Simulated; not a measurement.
# How fast states decay through YInSeO2

Aim: relax a made-up compound, YInSeO2, and see how good a tunnel barrier it would be. It is built by putting In for part of the Y in the Y2SeO2 structure of space group P-3m1, with the volume rescaled by atomic radii. The parent structure comes from the Materials Project.

Program: an electronic-structure code. Level of theory: PBEsol DFT, plane waves, PAW files, in the first sound run; inputs show where later runs differ. Results are calculated unless marked as measured.

The structure was built from a prototype and need not be the compound's stable phase.

## Step 1: Starting point

It takes space group P3m1 (No. 156, trigonal). Conventional cell: a = 3.637 Å, b = 3.637 Å, c = 6.456 Å, α = 90.00°, β = 90.00°, γ = 120.00°. Nearest to Y lie 4 O at 2.16 to 2.17 Å and 3 Se at 2.82 Å. In has 4 O at 2.16 to 2.17 Å and 3 Se at 2.82 Å nearest. Se has 3 Y at 2.82 Å and 3 In at 2.82 Å nearest. Nearest to O lie 1 Y at 2.16 Å and 3 In at 2.17 Å. O has 1 In at 2.16 Å and 3 Y at 2.17 Å nearest. It derives from Y2SeO2. In for part of the Y in the Y2SeO2 structure of space group P-3m1. Farther neighbours and most contacts between anions are not listed.

As a file:

```cif
data_structure
_symmetry_space_group_name_H-M 'P3m1'
_symmetry_Int_Tables_number 156
_cell_length_a 3.6371
_cell_length_b 3.6371
_cell_length_c 6.4560
_cell_angle_alpha 90.000
_cell_angle_beta 90.000
_cell_angle_gamma 120.000
_cell_volume 73.96
loop_
_atom_site_label
_atom_site_type_symbol
_atom_site_symmetry_multiplicity
_atom_site_Wyckoff_symbol
_atom_site_fract_x
_atom_site_fract_y
_atom_site_fract_z
_atom_site_occupancy
Y1 Y 1 b 0.33333 0.66667 0.29101 1
In1 In 1 c 0.66667 0.33333 0.70899 1
Se1 Se 1 a 0.00000 0.00000 0.00000 1
O1 O 1 b 0.33333 0.66667 0.62565 1
O2 O 1 c 0.66667 0.33333 0.37435 1
```

## Step 2: Cell and atoms at rest

The substituted atoms don't fit the parent's cell, so cell and atoms relax together. A small smearing keeps the run stable in case the gap closes on the way.

The input, input.yaml:

```yaml
crystal:
  lattice:
    - [3.6370766899, 0.0, 0.0]
    - [-1.8185383449, 3.149800809, 0.0]
    - [0.0, 0.0, 6.4559835303]
  atoms:
    - { symbol: "Y", position: [0.3333333333, 0.6666666667, 0.29100557] }
    - { symbol: In, position: [0.6666666667, 0.3333333333, 0.70899443] }
    - { symbol: Se, position: [0.0, 0.0, 0.0] }
    - { symbol: O, position: [0.3333333333, 0.6666666667, 0.62565032] }
    - { symbol: O, position: [0.6666666667, 0.3333333333, 0.37434968] }
kpoints:
  mp_grid: { grid: [8, 8, 4] }
scf:
  occupations: { method: gaussian, width: 0.03 }
hamiltonian:
  xc: pbesol
output:
  forces: true
  stress: true
relax:
  f_tol: 0.02
  max_steps: 60
  cell: {}
```

Command:

```console
dft run input.yaml --threads 2 --pin off --max-ram 4096MiB --backend cpu --events-out ev --progress --plain --runs-dir out
```

Numbers of over 12 decimals in the logs are rounded to 6 here.

What it wrote:

```text
Engine: dft, aarch64-unknown-linux-gnu
Pseudopotentials: kind: paw
Pseudopotential: Y, paw, valence charge 11, recommended cutoff 420 eV (normal), Y.paw
Pseudopotential: In, paw, valence charge 13, recommended cutoff 420 eV (normal), In.paw
Pseudopotential: Se, paw, valence charge 16, recommended cutoff 420 eV (normal), Se.paw
Pseudopotential: O, paw, valence charge 6, recommended cutoff 420 eV (normal), O.paw
Functional definition: PBEsol
  exchange = pbesol_x
  correlation = pbesol_c
Crystal: 5 atoms, lattice volume = 73.960 Å³
Basis set: ecut = 420 eV, 1437 PW (Γ), exchange–correlation on 50×50×90 points (8 copies of the dense FFT grid, shifted against one another)
Bands: 32, of which v1, the nominal top of the filled ones, is band 26 counted from 1 (25 counted from 0)
Symmetry: 6 space group operations
Space group: P3m1 (ITA 156), of the structure as read, at distance tolerance 4.2e-5 Å
k-points: 35 of 256 (time reversal used)
Non-local potential: Y, projectors of the file, l = 0: 3, l = 1: 2, l = 2: 2, l = 3: 1
Non-local potential: In, projectors of the file, l = 0: 2, l = 1: 2, l = 2: 2, l = 3: 2
Non-local potential: Se, projectors of the file, l = 0: 2, l = 1: 2, l = 2: 3, l = 3: 1
Non-local potential: O, projectors of the file, l = 0: 2, l = 1: 2, l = 2: 1
PAW form: soft (Blöchl's): semilocal exchange-correlation on the pseudo side does not see the compensation charge
PAW frozen core: Y, regenerated for the run's functional, and the local potential with it (the file was generated under x = pbe(κ = 0.804, μ = 0.219515), c = pbe(β = 0.066725))
PAW frozen core: In, regenerated for the run's functional, and the local potential with it (the file was generated under x = pbe(κ = 0.804, μ = 0.219515), c = pbe(β = 0.066725))
PAW frozen core: Se, regenerated for the run's functional, and the local potential with it (the file was generated under x = pbe(κ = 0.804, μ = 0.219515), c = pbe(β = 0.066725))
PAW frozen core: O, regenerated for the run's functional, and the local potential with it (the file was generated under x = pbe(κ = 0.804, μ = 0.219515), c = pbe(β = 0.066725))
PAW one-centre angular grid: Y, 590 points (default); XC on 64 Gauss nodes
PAW one-centre angular grid: In, 590 points (default); XC on 64 Gauss nodes
PAW one-centre angular grid: Se, 590 points (default); XC on 64 Gauss nodes
PAW one-centre angular grid: O, 110 points (default); XC on 64 Gauss nodes
Initial density: superposition of atomic densities (neutral atoms: chi_scale 0, normalization atom), corrected by the library's trained network
Initial wavefunctions: pseudopotential atomic-orbital guess
Functional: x = pbesol(κ = 0.804, μ = 0.123457), c = pbesol(β = 0.046)
SCF iter   1: F=—  HF=-15871.511177 eV  |F-HF|=—  |Δ(HF+E_count)|=         —  Δρ=1.35e-2  dr2=1.24e-1  ethr=1.77e-3  ⟨swp⟩=6.1  Hψ=4983  notcnv=0  defer=1
preconditioner: auto → Resta (q_TF=auto, 2.573 Å⁻¹)  ε∞=4.1  [insulator: Δε(μ)=0.991 eV  Ē_g=15.543 eV  σ=0.030 eV  W_gap=1.00  n_scr=22 (ndim 8)  ℏωp=27.3 eV  f_vac=0.015  D(μ)=0.00/eV (n_scr^D=0)  ε∞_Penn≈4.1]
SCF iter   2: F=—  HF=-15871.483806 eV  |F-HF|=—  |Δ(HF+E_count)|=   2.74e-2  Δρ=3.87e-3  dr2=6.78e-3  ethr=2.38e-4  ⟨swp⟩=2.0  Hψ=2123  notcnv=0  defer=48
SCF iter   3: F=—  HF=-15871.482424 eV  |F-HF|=—  |Δ(HF+E_count)|=   1.38e-3  Δρ=1.32e-3  dr2=9.09e-4  ethr=1.30e-5  ⟨swp⟩=2.0  Hψ=1772  notcnv=0  defer=48
SCF iter   4: F=—  HF=-15871.482397 eV  |F-HF|=—  |Δ(HF+E_count)|=   2.66e-5  Δρ=3.58e-4  dr2=9.41e-5  ethr=1.75e-6  ⟨swp⟩=2.0  Hψ=1556  notcnv=0  defer=48
SCF iter   5: F=—  HF=-15871.482370 eV  |F-HF|=—  |Δ(HF+E_count)|=   2.74e-5  Δρ=2.07e-4  dr2=2.76e-5  ethr=1.81e-7  ⟨swp⟩=2.0  Hψ=1667  notcnv=0  defer=48
SCF iter   6: F=—  HF=-15871.482366 eV  |F-HF|=—  |Δ(HF+E_count)|=   3.94e-6  Δρ=4.55e-5  dr2=1.12e-6  ethr=5.31e-8  ⟨swp⟩=2.0  Hψ=1575  notcnv=0  defer=48
SCF iter   7: F=—  HF=-15871.482366 eV  |F-HF|=—  |Δ(HF+E_count)|=   3.55e-7  Δρ=1.39e-5  dr2=1.29e-7  ethr=2.16e-9  ⟨swp⟩=2.2  Hψ=1555  notcnv=0  defer=48
SCF iter   8: F=-15871.482366 eV  HF=-15871.482366 eV  |F-HF|=6.38e-9  |Δ(HF+E_count)|=   4.83e-8  Δρ=3.48e-6  dr2=8.61e-9  ethr=1.92e-10  ⟨swp⟩=4.0  Hψ=3782  notcnv=0
SCF 1 converged in 8 iterations: F = -15871.482366 eV  dr2 = 8.61e-9
  greatest PAW one-centre occupation: 1.000 electrons in one spin orbital (limit 2), on the Se atom at site 2 (counted from 0), in its partial waves of l = 2
relax step   1: F+E_penalty+E_count = -15871.48236606 eV  Δ(F+E_penalty+E_count) = +0.000e0 eV  max|allowed force component| = 1.247e0 eV/Å  Δτ_max = 0.0000 Å  P = +15.814 GPa  Ω = 73.960 Å³  (8 SCF iters, dr2 threshold 1.00e-7 eV, accepted)
Crystal: 5 atoms, lattice volume = 82.857 Å³
Basis set: ecut = 420 eV, 1619 PW (Γ), exchange–correlation on 50×50×90 points (8 copies of the dense FFT grid, shifted against one another)
Initial density: handed on by an earlier stage of this run
Initial wavefunctions: those handed on with the density
iter 1 solved again at ethr=1.30e-3 eV; its pass at ethr=3.10e-3 eV (dr2=6.76e-1 eV) is discarded
SCF iter   1: F=—  HF=-15871.934645 eV  |F-HF|=—  |Δ(HF+E_count)|=         —  Δρ=1.46e-2  dr2=6.77e-1  ethr=1.30e-3  ⟨swp⟩=1.2  Hψ=7143  notcnv=0
preconditioner: auto → Resta (q_TF=auto, 2.524 Å⁻¹)  ε∞=3.9  [insulator: Δε(μ)=0.518 eV  Ē_g=15.182 eV  σ=0.030 eV  W_gap=1.00  n_scr=22 (ndim 8)  ℏωp=25.8 eV  f_vac=0.028  D(μ)=0.00/eV (n_scr^D=0)  ε∞_Penn≈3.9]
SCF iter   2: F=—  HF=-15871.795841 eV  |F-HF|=—  |Δ(HF+E_count)|=   1.39e-1  Δρ=7.86e-3  dr2=8.44e-2  ethr=1.30e-3  ⟨swp⟩=2.2  Hψ=1494  notcnv=0
SCF iter   3: F=—  HF=-15871.778877 eV  |F-HF|=—  |Δ(HF+E_count)|=   1.70e-2  Δρ=5.38e-3  dr2=2.62e-2  ethr=1.62e-4  ⟨swp⟩=2.6  Hψ=2153  notcnv=0  defer=58
SCF iter   4: F=—  HF=-15871.774482 eV  |F-HF|=—  |Δ(HF+E_count)|=   4.40e-3  Δρ=1.34e-3  dr2=1.70e-3  ethr=5.04e-5  ⟨swp⟩=2.0  Hψ=1605  notcnv=0  defer=58
SCF iter   5: F=—  HF=-15871.774791 eV  |F-HF|=—  |Δ(HF+E_count)|=   3.09e-4  Δρ=4.23e-4  dr2=1.93e-4  ethr=3.27e-6  ⟨swp⟩=2.0  Hψ=2074  notcnv=0  defer=58
SCF iter   6: F=—  HF=-15871.774725 eV  |F-HF|=—  |Δ(HF+E_count)|=   6.54e-5  Δρ=2.40e-4  dr2=5.55e-5  ethr=3.70e-7  ⟨swp⟩=2.0  Hψ=1976  notcnv=0  defer=58
SCF iter   7: F=—  HF=-15871.774750 eV  |F-HF|=—  |Δ(HF+E_count)|=   2.43e-5  Δρ=1.34e-4  dr2=1.33e-5  ethr=1.07e-7  ⟨swp⟩=2.0  Hψ=1629  notcnv=0  defer=58
SCF iter   8: F=—  HF=-15871.774751 eV  |F-HF|=—  |Δ(HF+E_count)|=   1.74e-6  Δρ=5.80e-5  dr2=2.99e-6  ethr=2.56e-8  ⟨swp⟩=2.0  Hψ=1954  notcnv=0  defer=58
[...]
SCF iter   3: F=—  HF=-15871.861492 eV  |F-HF|=—  |Δ(HF+E_count)|=   1.88e-3  Δρ=1.55e-3  dr2=2.18e-3  ethr=1.59e-5  ⟨swp⟩=2.0  Hψ=1864  notcnv=0
SCF iter   4: F=—  HF=-15871.861109 eV  |F-HF|=—  |Δ(HF+E_count)|=   3.83e-4  Δρ=4.31e-4  dr2=1.46e-4  ethr=4.20e-6  ⟨swp⟩=2.2  Hψ=1496  notcnv=0
SCF iter   5: F=—  HF=-15871.861099 eV  |F-HF|=—  |Δ(HF+E_count)|=   9.83e-6  Δρ=2.51e-4  dr2=5.16e-5  ethr=2.80e-7  ⟨swp⟩=2.0  Hψ=2002  notcnv=0
SCF iter   6: F=—  HF=-15871.861092 eV  |F-HF|=—  |Δ(HF+E_count)|=   6.94e-6  Δρ=6.78e-5  dr2=3.12e-6  ethr=9.92e-8  ⟨swp⟩=2.0  Hψ=1716  notcnv=0
SCF iter   7: F=-15871.861092 eV  HF=-15871.861092 eV  |F-HF|=7.64e-8  |Δ(HF+E_count)|=   3.52e-7  Δρ=1.51e-5  dr2=2.61e-7  ethr=9.62e-10  ⟨swp⟩=5.0  Hψ=4591  notcnv=0
SCF 3 converged in 7 iterations: F = -15871.861092 eV  dr2 = 2.61e-7
relax step   3: F+E_penalty+E_count = -15871.86109183 eV  Δ(F+E_penalty+E_count) = -8.634e-2 eV  max|allowed force component| = 1.810e-1 eV/Å  Δτ_max = 0.0773 Å  P = -1.027 GPa  Ω = 81.906 Å³  energy of the carried Pulay correction = -1.857e-2 eV  (7 SCF iters, dr2 threshold 5.00e-7 eV, accepted)
[...]
relax step   4: F+E_penalty+E_count = -15871.86716627 eV  Δ(F+E_penalty+E_count) = -6.074e-3 eV  max|allowed force component| = 9.775e-2 eV/Å  Δτ_max = 0.0101 Å  P = +0.047 GPa  Ω = 81.179 Å³  energy of the carried Pulay correction = -1.695e-2 eV  (6 SCF iters, dr2 threshold 5.00e-7 eV, accepted)
[...]
relax step   5: F+E_penalty+E_count = -15871.86939542 eV  Δ(F+E_penalty+E_count) = -2.229e-3 eV  max|allowed force component| = 5.320e-2 eV/Å  Δτ_max = 0.0043 Å  P = +0.270 GPa  Ω = 81.066 Å³  energy of the carried Pulay correction = -1.669e-2 eV  (5 SCF iters, dr2 threshold 5.00e-7 eV, accepted)
[...]
relax step   6: F+E_penalty+E_count = -15871.86988958 eV  Δ(F+E_penalty+E_count) = -4.942e-4 eV  max|allowed force component| = 1.642e-2 eV/Å  Δτ_max = 0.0082 Å  P = -0.012 GPa  Ω = 81.227 Å³  energy of the carried Pulay correction = -1.705e-2 eV  (5 SCF iters, dr2 threshold 5.00e-7 eV, accepted)
[...]
relax step   7: F+E_penalty+E_count = -15871.89679246 eV  Δ(F+E_penalty+E_count) = -2.690e-2 eV  max|allowed force component| = 1.562e-2 eV/Å  Δτ_max = 0.0000 Å  P = +0.444 GPa  Ω = 81.227 Å³  stress off target by 5.20e-1 GPa  SCF on the basis re-selected at this cell (its energy is not comparable with the rows above)  (8 SCF iters)
[...]
relax step   8: F+E_penalty+E_count = -15871.89638329 eV  Δ(F+E_penalty+E_count) = +4.092e-4 eV  max|allowed force component| = 3.649e-2 eV/Å  Δτ_max = 0.0037 Å  P = -0.017 GPa  Ω = 81.570 Å³  energy of the carried Pulay correction = -7.536e-4 eV  (5 SCF iters, dr2 threshold 5.00e-7 eV, accepted)
[...]
relax step   9: F+E_penalty+E_count = -15871.89656483 eV  Δ(F+E_penalty+E_count) = -1.815e-4 eV  max|allowed force component| = 3.488e-3 eV/Å  Δτ_max = 0.0035 Å  P = -0.012 GPa  Ω = 81.552 Å³  energy of the carried Pulay correction = -7.175e-4 eV  (5 SCF iters, dr2 threshold 8.32e-8 eV, accepted)
Basis set: ecut = 420 eV, 1595 PW (Γ), exchange–correlation on 54×54×90 points (8 copies of the dense FFT grid, shifted against one another)
iter 1 solved again at ethr=1.57e-8 eV; its pass at ethr=3.10e-3 eV (dr2=8.17e-6 eV) is discarded
SCF iter   1: F=—  HF=-15871.897167 eV  |F-HF|=—  |Δ(HF+E_count)|=         —  Δρ=4.42e-5  dr2=1.52e-7  ethr=1.57e-8  ⟨swp⟩=3.3  Hψ=8265  notcnv=0
preconditioner: auto → Resta (q_TF=auto, 2.531 Å⁻¹)  ε∞=4.0  [insulator: Δε(μ)=0.720 eV  Ē_g=15.098 eV  σ=0.030 eV  W_gap=1.00  n_scr=22 (ndim 8)  ℏωp=26.0 eV  f_vac=0.021  D(μ)=0.00/eV (n_scr^D=0)  ε∞_Penn≈4.0]
SCF iter   2: F=—  HF=-15871.897179 eV  |F-HF|=—  |Δ(HF+E_count)|=   1.21e-5  Δρ=2.17e-5  dr2=5.04e-8  ethr=2.93e-10  ⟨swp⟩=2.0  Hψ=1855  notcnv=0
SCF iter   3: F=—  HF=-15871.897181 eV  |F-HF|=—  |Δ(HF+E_count)|=   1.04e-6  Δρ=1.08e-5  dr2=8.46e-9  ethr=9.70e-11  ⟨swp⟩=2.0  Hψ=1431  notcnv=0
SCF iter   4: F=—  HF=-15871.897181 eV  |F-HF|=—  |Δ(HF+E_count)|=   3.27e-7  Δρ=1.55e-6  dr2=1.58e-9  ethr=1.63e-11  ⟨swp⟩=2.0  Hψ=1699  notcnv=0
SCF iter   5: F=—  HF=-15871.897181 eV  |F-HF|=—  |Δ(HF+E_count)|=  4.98e-10  Δρ=6.10e-7  dr2=3.01e-10  ethr=3.04e-12  ⟨swp⟩=2.0  Hψ=1654  notcnv=0
SCF iter   6: F=—  HF=-15871.897181 eV  |F-HF|=—  |Δ(HF+E_count)|=  5.51e-10  Δρ=2.45e-7  dr2=5.19e-11  ethr=1.00e-12  ⟨swp⟩=2.0  Hψ=1326  notcnv=0
SCF iter   7: F=-15871.897181 eV  HF=-15871.897181 eV  |F-HF|=3.64e-12  |Δ(HF+E_count)|=  6.37e-11  Δρ=9.64e-8  dr2=5.42e-12  ethr=1.00e-12  ⟨swp⟩=4.0  Hψ=3370  notcnv=0
SCF 10 converged in 7 iterations: F = -15871.897181 eV  dr2 = 5.42e-12
relax step  10: F+E_penalty+E_count = -15871.89718086 eV  Δ(F+E_penalty+E_count) = -6.160e-4 eV  max|allowed force component| = 3.469e-3 eV/Å  Δτ_max = 0.0000 Å  P = -0.007 GPa  Ω = 81.552 Å³  stress off target by 1.20e-2 GPa  SCF on the basis re-selected at this cell (its energy is not comparable with the rows above)  (7 SCF iters)
basis re-selected at this cell: Δ(F+E_penalty+E_count) = -6.160e-4 eV, ΔP = +0.005 GPa vs the last step (what re-selecting the basis moved, of the pressure what is left beyond the Pulay correction that the steps carried, after the strain that the cell walked since its last selection, with what the two solves' SCF thresholds leave and, on support functions, any second-order correction that the steps lacked; it is no measure of the basis error at this ecutwfc). The dense FFT grid was sized anew with the basis: this SCF ran on 27×27×45 points, the steps before it on 25×25×45, so part of this shift can come from that change (see relax.cell in the input reference). [rest of the remark cut]
SCF converged after 7 iterations
Free energy (F): -15871.897181 eV
Harris-Foulkes:  -15871.897181 eV  (|F-HF|=3.64e-12)
Internal energy: -15871.897181 eV  (E = F + TS)
E sigma→0 (E₀):  -15871.897181 eV
Fermi energy:    10.890760 eV
--- Per-component energies (eV) ---
  E_band       = -419.900358
  E_kinetic    = 1021.847286
  E_local      = -4439.047839  (includes V_loc(G=0)·N_el)
  E_nonlocal   = -74.269578
  E_hartree    = 1937.088086
  E_xc         = -635.977132
  E_vxc        = -585.853352  (∫ρ·V_xc dr)
  E_paw        = -9033.924560  (= ΣΔE_a)
  E_vpaw       = -216.757343  (= ΣTr[D̂ρ^β])
  E_aug_tail   = 0.004267  (compensation charges beyond the density's cutoff)
  E_ewald      = -4649.081413
  E_core_change = 1.463702  (= ΣΔE_core)
  E_smearing   = -0.000000  (= −TS)
  E_closure    = -0.000000  (closes the sum)
  Σ components = -15871.897181   (vs F -15871.897181, Δ=0.00e0)
--- Forces (eV/Å), atoms counted from 1 ---
  atom   1  Y     -0.00000000     0.00000000     0.00295077
  atom   2  In     0.00000000    -0.00000000    -0.00160405
  atom   3  Se     0.00000000    -0.00000000    -0.00184764
  atom   4  O      0.00000000    -0.00000000     0.00346900
  atom   5  O     -0.00000000    -0.00000000    -0.00296628
  max |Σ_I F_I| component: 1.79e-6 eV/Å
--- Stress (GPa, compression-positive) ---
       -0.005189      -0.000000       0.000000
       -0.000000      -0.005189      -0.000000
        0.000000      -0.000000      -0.012033
  P = ⅓ Tr σ = -0.0075 GPa (-0.075 kbar)
--- Relaxed structure (8 steps of the walk, 8 accepted, 2 SCFs on fresh bases) ---
  F+E_penalty+E_count = -15871.89718086 eV   max|allowed force component| = 3.469e-3 eV/Å   (the final SCF, on the basis selected at the relaxed cell)
  cell:  # Å, volume = 81.5522 Å³
    - [3.740399, -2.96875588025629e-11, 0]
    - [-1.870199, 3.239280, 8.274033441781434e-18]
    - [0, 1.6958857676558292e-17, 6.730837]
  atoms:
    - { symbol: Y, position: [0.333333, 0.666667, 0.293631] }
    - { symbol: In, position: [0.666667, 0.333333, 0.719020] }
    - { symbol: Se, position: [-4.652348253698854e-19, -9.30469650752558e-19, -0.012267] }
    - { symbol: O, position: [0.333333, 0.666667, 0.629127] }
    - { symbol: O, position: [0.666667, 0.333333, 0.370488] }
```

Run time: 41 s. Hardware: 2 threads of Arm Neoverse V2, shared host; peak memory 0.4 GiB; 80 s of CPU time.

Step by step:

```csv
step,energy less that of the first step (eV),largest force component (eV/Å),pressure (GPa),volume (Å³)
1,0.0000,1.2471,15.81,73.96
2,-0.2924,0.7592,-1.37,82.86
3,-0.3787,0.1810,-1.03,81.91
4,-0.3848,0.0978,0.05,81.18
5,-0.3870,0.0532,0.27,81.07
6,-0.3875,0.0164,-0.01,81.23
7*,-0.4144,0.0156,0.44,81.23
8,-0.4140,0.0365,-0.02,81.57
9,-0.4142,0.0035,-0.01,81.55
10*,-0.4148,0.0035,-0.01,81.55
```

Relaxation steps marked * repeat the geometry before them on a plane-wave basis chosen anew for their cell, so energy and pressure can jump there.

The run keeps the 6 symmetry operations that it works with, so distortions that break them were not tested.

```csv
"conventional cell, symmetrised",before,after,change
a (Å),3.637,3.740,+2.8 %
b (Å),3.637,3.740,+2.8 %
c (Å),6.456,6.731,+4.3 %
volume (Å³/atom),14.79,16.31,+10.3 %
```

The atoms that moved most (Å, as changes of fractional coordinates times the final cell):

```csv
atom,dx,dy,dz,length
Se3,0.000,0.000,-0.083,0.083
In2,0.000,0.000,0.067,0.067
O5,0.000,0.000,-0.026,0.026
O4,0.000,0.000,0.023,0.023
Y1,0.000,0.000,0.018,0.018
```

The relaxed structure:

```xyz
5
Lattice="3.7404 0.0000 0.0000 -1.8702 3.2393 0.0000 0.0000 0.0000 6.7308" Properties=species:S:1:pos:R:3 pbc="T T T"
Y     0.0000    2.1595    1.9764
In    1.8702    1.0798    4.8396
Se    0.0000    0.0000   -0.0826
O     0.0000    2.1595    4.2346
O     1.8702    1.0798    2.4937
```

This step gave:

- free energy: -15871.8972 eV
- Fermi energy: 10.89 eV
- pressure: -0.007470 GPa

The largest force component on a free atom ends at 0.0035 eV/Å.

## Step 3: The bulk crystal and its band edges

The energy window and the wavevectors of the next steps follow from the band edges, so these are searched first, off the mesh as well.

The input, input.yaml:

```yaml
crystal:
  lattice:
    - [3.7403987671, 0.0, 0.0]
    - [-1.8701993835, 3.2392803526, 0.0]
    - [0.0, 0.0, 6.7308373762]
  atoms:
    - { symbol: "Y", position: [0.3333333333, 0.6666666667, 0.2936313859] }
    - { symbol: In, position: [0.6666666667, 0.3333333333, 0.7190203769] }
    - { symbol: Se, position: [0.0, 0.0, -0.0122668743] }
    - { symbol: O, position: [0.3333333333, 0.6666666667, 0.6291273695] }
    - { symbol: O, position: [0.6666666667, 0.3333333333, 0.3704877419] }
kpoints:
  mp_grid: { grid: [8, 8, 4] }
  band_path: { path: [VBM, CBM], npoints: 30 }
scf:
  occupations: { method: fixed }
hamiltonian:
  xc: pbesol
output:
  eigenvalues: true
  write_potential: true
  write_density: true
  volumetric_format: npy
```

What it wrote:

```text
[...]
Crystal: 5 atoms, lattice volume = 81.552 Å³
Basis set: ecut = 420 eV, 1595 PW (Γ)
Bands: 32, of which v1, the nominal top of the filled ones, is band 26 counted from 1 (25 counted from 0)
Symmetry: 6 space group operations
[...]
k-points: 35 of 256 (time reversal used)
[...]
SCF iter   1: F=—  HF=-15871.928273 eV  |F-HF|=—  |Δ(HF+E_count)|=         —  Δρ=1.34e-2  dr2=1.40e-1  ethr=1.77e-3  ⟨swp⟩=5.0  Hψ=4248  notcnv=0  defer=137
[...]
SCF iter   8: F=-15871.897188 eV  HF=-15871.897188 eV  |F-HF|=1.10e-8  |Δ(HF+E_count)|=   1.14e-7  Δρ=4.00e-6  dr2=1.30e-8  ethr=1.92e-10  ⟨swp⟩=8.8  Hψ=3808  notcnv=0
SCF 1 converged in 8 iterations: F = -15871.897188 eV  dr2 = 1.30e-8
[...]
NSCF: frozen V_eff on 34 k-points
[...]
SCF converged after 8 iterations
Free energy (F): -15871.897188 eV
[...]
Internal energy: -15871.897188 eV  (E = F + TS)
E sigma→0 (E₀):  -15871.897188 eV
Fermi energy:    10.530084 eV
[...]
--- Band table (eV; the first three rows and the last of 35) ---
  k-point 0: bands = [... 22 lower, 7.8182, 9.4172, 10.5301, 10.5301, 11.2506, 14.0490, 14.8587, 14.8587, ... 2 higher]
  k-point 1: bands = [... 22 lower, 7.8112, 8.7820, 10.4994, 10.4994, 12.0306, 14.1369, 14.9349, 14.9349, ... 2 higher]
  k-point 2: bands = [... 22 lower, 7.8042, 8.2385, 10.4690, 10.4690, 12.9541, 14.0233, 14.9669, 15.0172, ... 2 higher]
  k-point 34: bands = [... 22 lower, 7.7431, 7.9881, 8.8429, 8.9935, 12.4798, 13.5928, 15.4648, 16.2478, ... 2 higher]
```

Run time: 14 s. Hardware: 2 threads; peak memory 0.37 GiB.

This step gave:

```yaml
fermi_energy: 10.53 eV
gap_on_the_k_mesh: 0.7205 eV
gap_on_path: 0.7205 eV, by band count; negative where bands overlap
direct_gap_on_path: 0.7205 eV
edge_places_on_path: 0, 0 1/A along the path
```

Levels at VBM (eV): -5.26, -4.13, -4.13, -3.91, -2.71, -2.71, -1.11, 0.00, 0.00, 0.72, 3.52, 4.33, 4.33, 6.32, 6.49.

The searched edges give 0.721 eV, as on the mesh.

[end of part 1 of 2]

[Logs are printed without paths, hosts, clocks, repeated set-up lines and the standing remarks that a program may print on its own settings, such as how far it seeks lower states.]

[Hosts, paths, dates, database ids (printed as entryN), source tags and the programs' standing remarks are cut or masked in the printed files.]
